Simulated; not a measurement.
# KBr (model cell, started as wurtzite): from the cell to its phonons, part 3 of 3

Aim: the vibrations of KBr (model cell, started as wurtzite), their spectra, and whether the structure is stable.

DFT LDA, scalar-relativistic, plane waves, PAW.

So far. Step 4 (Relaxing to small forces for the phonons): The forces vanish by symmetry and the pressure is 0.000 GPa, within the tolerances set. The cell now holds 40.26 Å³/atom. Within 0.01 Å the structure now has space group P6_3/mmc, not the P6_3mc of the start. Step 5 (Linear response at the zone centre): Before it was imposed, the acoustic sum rule was missed by 6.1e-5 eV/Å² and the charge sum rule by 6.4e-4 e. The relaxed cell has a = 5.423, c = 6.323 Å (conventional setting).

The structure was built from a prototype and need not be the compound's stable phase.

## 6. The dispersion

The mesh has a single point along some directions, so zone-edge points there are not solved. Linear response on a 2×2×1 q mesh gives force constants as far as a supercell of that size would, and the tensors from the zone-centre run are typed in so that the long-range dipole term is interpolated apart.

input.yaml

```yaml
crystal:
  lattice:
    - [5.4233284678, -3.0537e-06, 0.0]
    - [-2.7116615893, 4.696741753, 0.0]
    - [0.0, 0.0, 6.3228290856]
  atoms:
    - { symbol: K, position: [0.3333333333, 0.6666666667, -0.0625] }
    - { symbol: K, position: [0.6666666667, 0.3333333333, 0.4375] }
    - { symbol: Br, position: [0.3333333333, 0.6666666667, 0.4375] }
    - { symbol: Br, position: [0.6666666667, 0.3333333333, 0.9375] }
kpoints:
  mp_grid: { grid: [6, 6, 4] }
hamiltonian:
  xc: lda
scf:
  occupations: { method: fixed }
output:
  eigenvalues: true
phonons:
  method: dfpt
  qmesh: [2, 2, 1]
  temperatures: { t_max: 1000, t_step: 50 }
  qpath:
    path:
      - [[0.0, 0.0, 0.0], [0.5, 0.0, 0.0], [0.33333333, 0.33333333, 0.0], [0.0, 0.0, 0.0], [0.0, 0.0, 0.5], [0.5, 0.0, 0.5], [0.33333333, 0.33333333, 0.5], [0.0, 0.0, 0.5]]
      - [[0.5, 0.0, 0.5], [0.5, 0.0, 0.0]]
      - [[0.33333333, 0.33333333, 0.5], [0.33333333, 0.33333333, 0.0]]
    npoints: 10
  non_analytic_term:
    high_frequency_dielectric_tensor: [[2.2843, 0.0, 0.0], [0.0, 2.2843, 0.0], [0.0, 0.0, 2.4404]]
    born_effective_charges:
      - { species: K, tensor: [[0.9851, 0.0, 0.0], [0.0, 0.9851, 0.0], [0.0, 0.0, 1.1357]] }
      - { species: K, tensor: [[0.9851, 0.0, 0.0], [0.0, 0.9851, 0.0], [0.0, 0.0, 1.1357]] }
      - { species: Br, tensor: [[-0.9851, 0.0, 0.0], [0.0, -0.9851, 0.0], [0.0, 0.0, -1.1357]] }
      - { species: Br, tensor: [[-0.9851, 0.0, 0.0], [0.0, -0.9851, 0.0], [0.0, 0.0, -1.1357]] }
    source: "zone-centre run at this cell"
```

Run with:

```console
> dft run input.yaml --threads 4 --pin off --max-ram 7168MiB --backend cpu --events-out ev --progress --plain --runs-dir out
```

Numbers of over 12 decimals in the logs are rounded to 6 here.

Log:

```text
Warning: phonons: the dynamical matrix that this run interpolates holds no multipole term above the dipole-dipole one, and a site of this crystal is no centre of inversion, so its interpolated transverse optical and acoustic branches and sound speeds can stay off near Gamma, and the density of states and the thermodynamics with them. What a run solves at a wave vector of phonons.qpoints, Gamma apart, where the deck admits one, is free of this, and under fd what a larger phonons.supercell samples
[...]
Crystal: 4 atoms, lattice volume = 161.055 Å³
Basis set: ecut = 420 eV, 3099 PW (Γ), exchange–correlation on 80×80×96 points (8 copies of the dense FFT grid, shifted against one another)
Bands: 20, of which v1, the nominal top of the filled ones, is band 16 counted from 1 (15 counted from 0)
Symmetry: 24 space group operations
k-points: 21 of 144
[...]
SCF iter   1: F=—  HF=-8386.960782 eV  |F-HF|=—  |Δ(HF+E_count)|=         —  Δρ=4.27e-3  dr2=1.51e-2  ethr=1.77e-3  ⟨swp⟩=5.6  Hψ=1943  notcnv=0  defer=35
[...]
SCF iter   9: F=-8386.956906 eV  HF=-8386.956906 eV  |F-HF|=1.82e-12  |Δ(HF+E_count)|=  1.27e-11  Δρ=9.76e-9  dr2=2.14e-13  ethr=1.00e-12  ⟨swp⟩=10.6  Hψ=2829  notcnv=0
SCF 1 converged in 9 iterations: F = -8386.956906 eV  dr2 = 2.14e-13
[...]
NSCF: frozen V_eff on 21 k-points
[...]
DFPT response loops at q = (0, 0, 0) (fractional): preconditioner auto → none (the input reference at scf.mixing.eps_inf says where Resta's filter doesn't serve); β = 0.50; Broyden in place of MSR1
[...]
SCF converged after 9 iterations
Free energy (F): -8386.956906 eV
[...]
Internal energy: -8386.956906 eV  (E = F + TS)
E sigma→0 (E₀):  -8386.956906 eV
Fermi energy:    0.072526 eV
[...]
--- Band table (eV; the first three rows and the last of 21) ---
  k-point 0: bands = [... 12 lower, -0.5323, -0.3184, -0.3184, 0.0725, 4.0665, 7.1589, 7.2365, 7.2365]
  k-point 1: bands = [... 12 lower, -0.5137, -0.3641, -0.3641, -0.2955, 4.5118, 6.5076, 7.5993, 7.5993]
  k-point 2: bands = [... 12 lower, -0.4523, -0.4523, -0.4523, -0.4523, 5.4282, 5.4282, 8.4127, 8.4127]
  k-point 20: bands = [... 12 lower, -0.4534, -0.4534, -0.2537, -0.2537, 6.1410, 6.1410, 7.7331, 7.7331]
--- Phonons (Γ-DFPT): 4 representative perturbations + reference (Σ response iterations 12) ---
  ASR residual: 1.277e-5 → 0.000e0 eV/Å²; symmetrization residual: 2.583e-6 eV/Å²
  ASR residual per site (eV/Å²): 1.21e-6 1.21e-6 1.28e-5 1.28e-5
[...]
--- Phonons (arbitrary-q DFPT): 2 irreducible q on the 2×2×1 mesh ---
  q = [0.0000, 0.0000, 0.0000] (star 1, of the zone-centre solve; hermiticity 2.41e-6, symmetrization 2.88e-7): 0.00 0.00 0.00 40.82 40.82 65.15 132.52 132.52 134.23 134.23 136.05 146.66
  q = [0.0000, -0.5000, 0.0000] (star 3, 6 solved perturbations in 318 linear systems a pass and spin channel, the states on 60 of 144 k-point pairs; hermiticity 2.79e-6, symmetrization 4.56e-7): 9.05 37.08 49.91 51.36 75.36 90.32 129.68 131.94 131.97 134.88 139.54 143.00
  sum rule: each row above includes the acoustic sum rule's correction from the zone centre's row sums; it moved no ω² by more than (0.21 cm⁻¹)²
  mesh force constants: q→R imaginary residual 1.48e-17; ASR residual 1.277e-5 → 0.000e0 eV/Å²; symmetrization residual 3.553e-15 eV/Å²
  interpolated dispersion: 94 rows × 12 modes
  density of states and harmonic sums: on the 14×14×10 q-mesh, interpolated from the force constants of a 2×2×1 supercell (with the dipole–dipole term of supplied tensors)
  largest difference from the sums on the solved wave vectors: F 1.06e-1 eV, S 1.70e-4 and C_V 6.45e-5 eV/K
  zero-point energy: 0.070784 eV/cell   skipped modes (ω ≤ 0): 3   left out of the sums: 1.28e-4 of the cell's modes: C_V's classical limit lies that fraction below 3 k_B per atom; for a crystal, a wire or a layer, F and S can be off by more, and a phonons.interpolated_qmesh denser along its periods is the remedy for the sampling
```

It took 28 s on 4 threads of Intel Xeon Platinum 8488C (Sapphire Rapids), shared host; peak memory 0.9 GiB.

Numbers from this step:

```yaml
sum_rule_residual_before_enforcement: 1.28e-5 eV/Å²
lowest_mode_on_the_q_mesh_acoustic_modes_at_gamma_apart: 9.05 cm⁻¹
highest_frequency_at_a_solved_wavevector_no_lo_to_term_at_gamma: 146.7 cm⁻¹
```

Frequencies (cm⁻¹) solved at each irreducible wavevector; negative means imaginary. Frequencies by wavevector, by row:

```tsv
q in reciprocal lattice units	star	mode 1	mode 2	mode 3	mode 4	mode 10	mode 11	mode 12
0 0 0	1	0	0	0	40.8	134.2	136.1	146.7
0 -0.5 0	3	9.1	37.1	49.9	51.4	134.9	139.5	143
```

Symmetry leaves 2 wavevectors to solve. The lowest mode among them, the acoustic zeros apart, lies at q = (0, -0.5, 0) and is real, 9.1 cm⁻¹.

## 7. Isotope substitution, element Br, natural mass 79.904 amu

An isotope changes the mass and not the force constants, so no new electronic calculation is needed; the shifts show which modes move this element.

The same force constants with the mass of Br changed from 79.904 to 80.916 u (phonopy, no LO-TO term). Both lists are sorted by frequency; levels can cross, so a row need not hold one and the same mode. Modes under 3 cm⁻¹ are left out. Isotope shifts, by row:

```tsv
q	rank	natural mass (cm⁻¹)	changed mass (cm⁻¹)
0 0 0	4	40.82	40.63
0 0 0	5	40.82	40.63
0 0 0	6	65.15	64.83
0 0 0	7	132.5	132.2
0 0 0	8	132.5	132.2
0 0 0	9	134.2	134
0 0 0	10	134.2	134
0 0 0	11	136.1	135.8
0 0 0	12	146.7	146.4
0 -0.5 0	1	9.05	9.01
0 -0.5 0	2	37.08	36.92
0 -0.5 0	3	49.91	49.68
0 -0.5 0	4	51.36	51.13
0 -0.5 0	5	75.36	74.95
0 -0.5 0	6	90.32	89.76
0 -0.5 0	7	129.7	129.4
0 -0.5 0	8	131.9	131.8
0 -0.5 0	9	132	132
0 -0.5 0	10	134.9	134.7
0 -0.5 0	11	139.5	139.3
0 -0.5 0	12	143	142.8
```

A mode of this element alone would shift by -0.63 %. The highest zone-centre frequency without the field goes from 146.7 to 146.4 cm⁻¹ (-0.2 %). The product of the frequency ratios over all optical modes at Γ is 0.975; the product rule, (m/m′)^(3k/2) (M′/M)^(3/2) with k = 2 such atoms and M the mass of the cell, gives 0.975.

## 8. Isotope substitution, element K, natural mass 39.0983 amu

The same for K, from 39.10 to 40.96 u.

A mode of this element alone would shift by -2.30 %. The highest zone-centre frequency without the field goes from 146.7 to 144.1 cm⁻¹ (-1.8 %). The product of the frequency ratios over all optical modes at Γ is 0.890; the product rule, (m/m′)^(3k/2) (M′/M)^(3/2) with k = 2 such atoms and M the mass of the cell, gives 0.890.

## 9. Outcome

```yaml
space_group_after_relaxation_within_0p01_a: P6_3/mmc
volume_per_atom: 40.3 Å³
gap_on_the_k_mesh: 3.99 eV
highest_optical_mode_at_the_zone_centre_no_lo_to_term: 147 cm⁻¹
top_of_the_zone_centre_spectrum_with_the_field: 176 cm⁻¹
lowest_optical_zone_centre_mode: 40.8 cm⁻¹
mean_high_frequency_dielectric_constant: 2.34
mean_static_dielectric_constant: 3.73
largest_born_charge_third_of_the_trace: 1.04 e
lowest_mode_on_the_q_mesh_acoustic_modes_at_gamma_apart: 9.1 cm⁻¹
imaginary_modes_on_the_2x2x1_q_mesh: none
```

The structure is a minimum as far as tested: no mode is imaginary at the 2 irreducible wavevectors of the 2×2×1 mesh, and the softest away from the acoustic zeros lies at 9 cm⁻¹. Without the field, the optical modes at Γ span 41 to 147 cm⁻¹. The highest mode in this list at Γ, 146.7 cm⁻¹, is mostly motion of K (76 % of the kinetic energy). With the macroscopic field of the longitudinal modes the top of the zone-centre spectrum lies at 176 cm⁻¹, against 147 cm⁻¹ without it. Lattice motion raises the mean dielectric constant from 2.336 to 3.735. The strongest infrared line is at 132 cm⁻¹. Averaged over orientations, the strongest Raman line at 532 nm and 300 K is at 134 cm⁻¹. The q mesh is too sparse to interpolate, so only the solved wavevectors are given. The relaxed cell left the space group of the starting entry, even within 0.1 Å, so it may not be the phase that the entry, or a measurement on it, describes. The program warns that the interpolation holds no quadrupole term, so branches close to Γ can be off in this crystal. The starting cell was built on a prototype and not taken from a measurement, so the phase need not exist. These are harmonic frequencies at zero temperature: anharmonic shifts, linewidths and thermal expansion are left out.

[Logs are printed without paths, hosts, clocks, repeated set-up lines and the standing remarks that a program may print on its own settings, such as how far it seeks lower states.]

[Hosts, paths, dates, database ids (printed as entryN), source tags and the programs' standing remarks are cut or masked in the printed files.]
